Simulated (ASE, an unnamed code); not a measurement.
# Molecular dynamics of random fluorite-type alloy of CaF2 and CdF2 (96 atoms), part 2 of 2

Aim: follow random fluorite-type alloy of CaF2 and CdF2 (96 atoms) for a short time with forces from DFT, then look at structure and electrons in the last frame.

unnamed code; Kohn-Sham DFT, revPBE, PAW (set soft_2), plane waves.

The cell: 24 Cd, 64 F and 8 Ca. The host structure and its lattice constant were typed by rule, without a check against the phase diagram. The Brillouin zone is sampled at Γ only, in a cell whose shortest periodic width is 11 Å.

So far. Step 2 (Dynamics at 900 K): Over the second half of 108 fs the temperature averages 787 K with swings of 24 K r.m.s. The conserved energy stays within 0.031 meV/atom, peak to peak. From first frame to last F has the largest mean square displacement, 0.11 Å² at the end; the farthest move is 0.58 Å. The run spans 0.11 ps, too short for its means to be equilibrium values.

## (3) Distances and neighbours late in the run

The g(r) is a mean over the second half; what follows it is taken at the last frame.

Density 5.56 g/cm³, 13.18 Å³ an atom.

Mean of 15 frames. Pair distribution functions g(r), in bins of 0.2 Å:

```tsv
r (Å)	total	F-F	F-Cd	F-Ca	Cd-Cd	Cd-Ca	Ca-Ca
1.90	0.01	0.00	0.03	0.00	0.00	0.00	0.00
2.10	0.99	0.00	2.17	2.44	0.00	0.00	0.00
2.30	2.61	0.17	5.70	5.71	0.00	0.00	0.00
2.50	1.96	1.64	2.83	2.58	0.00	0.00	0.00
2.70	1.52	2.77	0.66	0.68	0.00	0.00	0.00
2.90	0.75	1.59	0.08	0.10	0.00	0.00	0.00
3.10	0.13	0.29	0.00	0.00	0.00	0.00	0.00
3.30	0.10	0.23	0.00	0.00	0.00	0.05	0.00
3.50	0.49	0.88	0.00	0.00	0.67	1.34	0.00
3.70	1.46	2.02	0.00	0.00	4.95	5.52	3.17
3.90	1.54	2.04	0.09	0.08	5.29	5.60	3.60
4.10	0.95	0.99	0.75	0.72	1.45	1.79	1.44
4.30	1.36	0.53	2.45	2.65	0.07	0.12	0.18
4.50	1.98	0.87	3.57	3.57	0.00	0.00	0.00
4.70	1.31	0.95	2.08	1.77	0.00	0.00	0.00
4.90	0.47	0.61	0.42	0.51	0.04	0.02	0.00
5.10	0.27	0.41	0.05	0.09	0.38	0.71	0.60
5.30	0.41	0.61	0.03	0.07	1.15	1.09	0.53
5.50	0.60	0.69	0.40	0.44	1.06	1.01	0.45
5.70	1.11	0.91	1.46	1.42	0.44	0.71	0.58
5.90	1.52	1.48	1.97	1.85	0.04	0.04	0.00
6.10	1.34	1.77	1.21	1.28	0.02	0.11	0.50
6.30	0.95	1.56	0.34	0.32	0.91	0.89	1.30
6.50	1.09	1.59	0.12	0.19	3.06	2.90	2.35
6.70	1.25	1.36	0.62	0.66	3.51	2.61	4.55
6.90	1.18	0.69	1.68	1.58	1.18	1.05	1.70
7.10	0.91	0.27	1.72	1.73	0.18	0.34	0.38
7.30	0.53	0.26	0.88	0.86	0.17	0.40	0.06
```

Bonds by pair of elements; cutoffs follow the first minimum of g(r), held within bounds set by covalent radii, and pairs that aren't listed don't count as bonded:

```tsv
pair A-B	cutoff (Å)	bonds	mean length (Å)	spread (Å)	shortest (Å)	B about A	A about B
F-Cd	2.91	192	2.36	0.176	2.00	3	8
F-Ca	3.12	64	2.36	0.182	2.05	1	8
```

How many atoms have how many bonded neighbours:

```tsv
element	mean	4	8
Ca	8	0	8
Cd	8	0	24
F	4	64	0
```

Bond angles, per cent of each kind in bins of 5°:

```tsv
angle (°)	F-Cd-F	F-Ca-F	Cd-F-Cd	Ca-F-Cd	Ca-F-Ca
55–60	1.0	0.9	0.0	0.0	0.0
60–65	6.4	5.4	0.0	0.0	0.0
65–70	11.3	12.5	0.0	0.0	0.0
70–75	15.3	15.6	0.0	0.0	0.0
75–80	6.2	7.1	0.0	0.0	0.0
80–85	2.5	1.3	0.0	0.0	0.0
85–90	0.1	0.0	0.0	0.0	0.0
90–95	1.2	0.4	1.9	1.2	0.0
95–100	2.7	2.7	7.2	10.0	12.5
100–105	7.7	5.4	19.7	15.0	12.5
105–110	9.7	15.6	28.8	31.2	12.5
110–115	13.4	10.7	23.6	21.9	18.8
115–120	6.1	6.7	11.5	15.0	43.8
120–125	1.6	0.9	5.8	5.0	0.0
125–130	0.3	0.4	1.0	0.6	0.0
130–135	0.0	0.0	0.5	0.0	0.0
135–140	0.0	0.0	0.0	0.0	0.0
140–145	0.0	0.0	0.0	0.0	0.0
145–150	0.0	0.0	0.0	0.0	0.0
150–155	0.0	0.0	0.0	0.0	0.0
155–160	0.3	0.0	0.0	0.0	0.0
160–165	1.6	0.0	0.0	0.0	0.0
165–170	3.7	4.9	0.0	0.0	0.0
170–175	5.7	6.2	0.0	0.0	0.0
175–180	3.0	3.1	0.0	0.0	0.0
```

Bond angles (no mean is given where the spread exceeds 20°):

```tsv
angle	count	mean (°)	spread (°)
F-Cd-F	672	-	-
F-Ca-F	224	-	-
Cd-F-Cd	208	109	7.1
Ca-F-Cd	160	109	6.9
Ca-F-Ca	16	110	7.4
```

For some of the pairs, g(r) has its first main peak near 2.73 Å (F-F), 2.31 Å (F-Cd), 2.27 Å (F-Ca), 3.78 Å (Cd-Cd), 3.82 Å (Cd-Ca) and 3.88 Å (Ca-Ca). By these cutoffs all Ca atoms have 8, all Cd atoms have 8 and all F atoms have 4 bonded neighbours.

## (4) Single point at the last frame

The last frame is solved again with fuller output, to read the electronic structure of a thermally displaced geometry.

input.yaml reads:

```yaml
crystal:
  lattice:
    - [10.8164, 0.0, 0.0]
    - [0.0, 10.8164, 0.0]
    - [0.0, 0.0, 10.8164]
  atoms:
    - { symbol: Cd, position: [0.01141, 0.99439, 0.99424] }
    - { symbol: F, position: [0.13762, 0.13911, 0.11192] }
    - { symbol: F, position: [0.36569, 0.38925, 0.39111] }
    - { symbol: Cd, position: [0.01009, 0.24884, 0.24617] }
    [... 86 atom lines left out ...]
    - { symbol: Ca, position: [0.74813, 0.50779, 0.75474] }
    - { symbol: F, position: [0.85763, 0.62067, 0.86184] }
    - { symbol: F, position: [0.62111, 0.88656, 0.58365] }
    - { symbol: Cd, position: [0.75232, 0.74949, 0.48095] }
    - { symbol: F, position: [0.87145, 0.87477, 0.62036] }
    - { symbol: F, position: [0.6089, 0.61082, 0.87041] }
kpoints:
  mp_grid: { grid: [1, 1, 1] }
hamiltonian:
  xc: revpbe
scf:
  occupations: { method: fermi_dirac, width: 0.05 }
output:
  forces: true
  stress: true
  populations: true
  dos:
    method: { smearing: { sigma: 0.15 } }
    de: 0.1
    projected: { site_lists: { Ca: [Ca], Cd: [Cd], F: [F] } }
  eigenvalues: true
  write_density: true
  write_potential: true
  volumetric_format: npy
  elf: true
```

On the command line:

```
dft run input.yaml --threads 4 --pin off --max-ram 8192MiB --backend cpu --events-out ev --progress --plain --runs-dir out
```

Numbers of over 12 decimals in the logs are rounded to 6 here.

The program printed:

```text
[...]
Crystal: 96 atoms, lattice volume = 1265.459 Å³
Basis set: ecut = 420 eV, 24837 PW (Γ), exchange–correlation on 150×150×150 points (8 copies of the dense FFT grid, shifted against one another)
Bands: 605, of which v1, the nominal top of the filled ones, is band 504 counted from 1 (503 counted from 0)
Symmetry: 1 space group operations
[...]
k-points: 1
[...]
SCF iter   1: F=—  HF=-264696.899738 eV  |F-HF|=—  |Δ(HF+E_count)|=         —  Δρ=5.64e-3  dr2=3.35e-1  ethr=1.77e-3  ⟨swp⟩=5.0  Hψ=2042  notcnv=0  defer=93
[...]
SCF iter  10: F=-264696.832275 eV  HF=-264696.832275 eV  |F-HF|=3.03e-8  |Δ(HF+E_count)|=   1.87e-7  Δρ=9.91e-7  dr2=1.33e-8  ethr=9.92e-12  ⟨swp⟩=15.0  Hψ=4410  notcnv=0
SCF 1 converged in 10 iterations: F = -264696.832275 eV  dr2 = 1.33e-8
[...]
SCF converged after 10 iterations
Free energy (F): -264696.832275 eV
[...]
Internal energy: -264696.832275 eV  (E = F + TS)
E sigma→0 (E₀):  -264696.832275 eV
Fermi energy:    8.047095 eV
[...]
--- Forces (eV/Å), atoms counted from 1 ---
  atom   1  Cd    -0.51869894     0.92195437     0.10463336
  atom   2  F     -0.39109853    -0.84602473     0.12024822
  atom   3  F      1.60369263    -0.44202491    -0.01420620
  atom   4  Cd     0.09070304    -0.91742030     0.39522844
  atom   5  F     -1.06653847    -1.10672570     0.39873412
  atom   6  F      0.10467318    -0.89194456    -0.06966039
  atom   7  Ca    -0.67892590     1.03741112    -1.13433170
  atom   8  F      0.79512064    -0.40463896    -0.14794232
  atom   9  F     -0.08981598    -0.09695178    -0.41377046
  atom  10  Ca    -0.32314941    -1.51667639     0.73618469
  atom  11  F     -0.01328675     0.09598665     0.39233513
  atom  12  F      0.05448088     1.21644061    -1.46699577
  atom  13  Cd     0.27862162     0.36531571     0.48509633
  atom  14  F     -0.71689886    -0.19224937     0.98243088
[...]
atom  95  F     -0.70797446    -0.76713864    -0.53983534
  atom  96  F     -0.29895458     1.89678972    -0.62701772
  max |Σ_I F_I| component: 1.05e-4 eV/Å
--- Stress (GPa, compression-positive) ---
       12.657973      -0.397731       0.250537
       -0.397731      12.594548      -0.346524
        0.250537      -0.346524      12.303419
  P = ⅓ Tr σ = 12.5186 GPa (125.186 kbar)
--- Band table (eV) ---
[...]
--- Löwdin populations: 96 sites ---
  site symbol       q [e]
     0     Cd     18.4427
     1      F      7.7428
     2      F      7.7168
[...]
95      F      7.7284
  spilling = 0.004838 (of n_electrons = 1008.000000)
```

It took 39 s on 4 threads of Arm Neoverse V2, shared host; peak memory 2.1 GiB; 2.5 min of CPU time.

Read from the output:

- free energy: -264696.8323 eV
- free energy per atom: -2757.2587 eV/atom
- SCF cycles: 10
- pressure: 12.52 GPa
- r.m.s. force component: 0.8084 eV/Å
- longest force: 2.988 eV/Å
- Fermi energy: 8.047 eV
- gap (highest filled to lowest empty level): 3.158 eV
- spilling of the projection: 0.004838

Length of the force by element:

```tsv
element	coordination	atoms	mean length of the force (eV/Å)	spread	least	most
Ca	all	8	1.62	0.320	1.03	2.07
Cd	all	24	1.38	0.632	0.335	2.32
F	all	64	1.19	0.565	0.262	2.99
```

Löwdin charges by element (they lack the spilled electrons, 0.051 e an atom on average):

```tsv
element	coordination	atoms	mean charge (e)	spread	least	most
Ca	all	8	1.74	0.002	1.74	1.74
Cd	all	24	1.56	0.0073	1.54	1.57
F	all	64	-0.727	0.0117	-0.753	-0.705
```

Charge against the make-up of the first shell:

```tsv
Cd neighbours of F	atoms	mean charge (e)
1	1	-0.747
2	13	-0.74
3	35	-0.727
4	15	-0.713
```

Density of states as counts of states in windows of 1 eV (from the Fermi level), total and the larger projections:

```tsv
from (eV)	to (eV)	total	F p	Cd d	Cd s
-14	-9	0.0	0.0	0.0	0.0
-9	-8	5.5	1.4	4.1	0.0
-8	-7	118.5	22.6	94.7	0.6
-7	-6	116.9	13.6	101.9	0.6
-6	-5	40.2	28.5	6.9	4.1
-5	-4	95.5	81.9	8.7	2.2
-4	-3	119.8	106.8	9.9	0.5
-3	-2	101.0	89.7	10.1	0.2
-2	-1	26.5	23.9	2.4	0.1
-1	1	0.0	0.0	0.0	0.0
1	2	2.0	0.1	0.0	1.3
2	3	1.5	0.3	0.0	1.0
3	4	10.4	1.7	0.0	7.1
4	5	16.7	3.0	0.0	11.9
```

Between -26 and -14 eV lie 176 more states.

The stored curve holds about 800 of the 1008 electrons; the rest, give or take the few that broadening carries across the Fermi level, lie in deeper levels below its range.

The levels nearest the highest filled one (over half full), pooled over k-points and spins:

```tsv
level less the highest filled one (eV)	occupation
-0.242	2
-0.190	2
-0.151	2
-0.138	2
-0.0468	2
0	2
3.16	0
4.53	0
4.71	0
4.94	0
5.16	0
5.32	0
```

Valence density in the ac plane at fractional y = 0.258, with atoms of Cd and Ca within 0.2 Å of it. It is the smooth field of the valence electrons, not physical close to the nuclei.

Ten steps, logarithmic in the rise over the least value, from '0' (0 e/Å³) to '9' (22 e/Å³), each cell a mean:
```
000002566520000000026898410000
000001244310000000013565210000
000000011000000000001111100000
210000000000124421000000001123
741000000000368862000000001367
962000000001479973000000001589
852000000000268862000000001479
421000000000123321100000001235
100110000000000001100000011111
000011222100000000100111110000
000013676410000000002455310000
000015899620000000013676410000
000014798520000000013566410000
000002454210000000001344200000
000000111100000110000000000000
221000000000124542100000000011
763100000000147885100000000135
986200000000158985200000000158
985200000000136764100000000158
653100000001112321100000001124
111000000011100000100000011111
000000111111000000001121111110
000001355310000000013665210000
000002566520000000026898410000
```
Columns run along a (10.8 Å), rows up along c (10.8 Å). Atoms in or near the plane, at fractional coordinates: Cd at (0.01, 0.25), Ca at (0.26, 0.00), Cd at (0.98, 0.75), Cd at (0.24, 0.50), Cd at (0.51, 0.27), Cd at (0.74, 0.99), Cd at (0.49, 0.76), Ca at (0.75, 0.50).

ELF in the ac plane at fractional y = 0.258, with atoms of Cd and Ca within 0.2 Å of it. It is the smooth field of the valence electrons, not physical close to the nuclei.

Ten even steps from '_' (0.00) to '@' (0.85), each cell a mean:
```
__________++@@@@@@@@++________________::==##%%##==..________
__________..**%%%%++..________________..::==++==..__________
______________....________________________......____________
::..______________________::----::..____________________..::
++--..__________________::++####++::________________..::++**
%%++::________________..--**@@@@**--..______________..==##@@
##==..__________________::++****==::________________..--**%%
--..____..________________::--::........______________..--==
______......____________________..::::..__________....____..
______....__..::....____________..::::..__::--::____..______
__________::==**++--..____________..____==%%@@@@++..________
________..==##@@%%++::________________..%%@@@@@@@@==________
________..==**%%##==..________________..##@@@@@@@@--________
__________::====--::____________________::##%%%%==__________
____________......__________......__________..______________
::....____________________..--==--..______________________..
++++--..________________..==**##**==..__________________::==
@@##++::________________..==##@@##++::________________..==##
%%##==..________________..--++**++--..________________..--**
====::______________....__....::....________________......--
....________________......________________________........__
______________::::____....________________..::..____......__
__________..##@@@@**..________________..::==++==::__________
__________++@@@@@@@@**________________::++##@@##==..________
```
Columns run along a (10.8 Å), rows up along c (10.8 Å). Atoms in or near the plane, at fractional coordinates: Cd at (0.01, 0.25), Ca at (0.26, 0.00), Cd at (0.98, 0.75), Cd at (0.24, 0.50), Cd at (0.51, 0.27), Cd at (0.74, 0.99), Cd at (0.49, 0.76), Ca at (0.75, 0.50).

Mean Löwdin charges: Ca +1.74, Cd +1.56, F -0.73 e (they miss 0.48 % of the electrons, so they add up to more than the cell's charge). The charge on F changes by +0.013 e for each Cd neighbour that takes the place of another kind, on average. The largest share in the top eV of filled states is F p (89 % of the projected weight), and in the lowest eV of empty states Cd s (65 % of the projected weight).

Local excerpt of 10 atoms (numbers count through the whole input) about F38, which bears the longest force; x, y, z are measured from there.

```tsv
atom	x	y	z	distance (Å)	bonds	Löwdin charge (e)	Fx	Fy	Fz (eV/Å)
F38	0.00	0.00	0.00	0.00	4	-0.72	-2.00	1.62	-1.52
Cd43	1.18	-1.18	1.11	2.00	8	1.57	0.83	-0.91	1.74
Cd40	-1.61	1.22	1.13	2.32	8	1.56	-0.03	0.30	0.38
Cd46	1.12	1.56	-1.59	2.49	8	1.54	0.28	-0.11	0.38
F42	2.51	0.03	-0.25	2.52	4	-0.72	0.48	1.41	-0.36
Cd37	-1.77	-1.40	-1.57	2.75	8	1.56	1.38	0.07	1.87
F21	-0.22	-2.74	-0.14	2.75	4	-0.71	-1.36	0.76	-0.03
F48	-0.22	0.07	2.81	2.82	4	-0.72	-0.71	-0.52	-0.79
F36	-0.28	0.38	-2.78	2.82	4	-0.73	1.01	-0.79	1.38
F45	-0.65	2.82	-0.02	2.89	4	-0.73	1.30	-0.29	-0.79
```

The column of bonds counts only the pairs F-Cd within 2.91 Å, F-Ca within 3.12 Å; other neighbours, such as metal atoms beside each other in a compound, aren't counted, and periodic images can show an atom twice.

## (5) Outcome

```json
{
 "mean temperature, second half": "787.4 K",
 "temperature swing, second half": "23.5 K",
 "slope of the conserved energy against time, by least squares": "0.0413 meV/atom/ps",
 "free energy per atom": "-2757.2587 eV/atom",
 "density": "5.556 g/cm³",
 "pressure": "12.52 GPa",
 "r.m.s. force component": "0.8084 eV/Å",
 "gap (highest filled to lowest empty level)": "3.158 eV",
 "wall time of the 2 DFT runs": "24 min"
}
```

Over the second half of 108 fs the temperature averages 787 K with swings of 24 K r.m.s. The conserved energy stays within 0.031 meV/atom, peak to peak. The run spans 0.11 ps, too short for its means to be equilibrium values. By these cutoffs all Ca atoms have 8, all Cd atoms have 8 and all F atoms have 4 bonded neighbours. The highest filled and lowest empty levels differ by 3.16 eV at Γ alone; the mesh holds the band edges only if they fold onto it, so the gap at this level can be narrower or closed, while semilocal functionals tend to narrow gaps against experiment.

Caveats: The pressure of 13 GPa is that of one thermal frame at a volume set beforehand, without the kinetic term.

[Logs are printed without paths, hosts, clocks, repeated set-up lines and the standing remarks that a program may print on its own settings, such as how far it seeks lower states.]

[Hosts, paths, dates, database ids (printed as entryN), source tags and the programs' standing remarks are cut or masked in the printed files.]
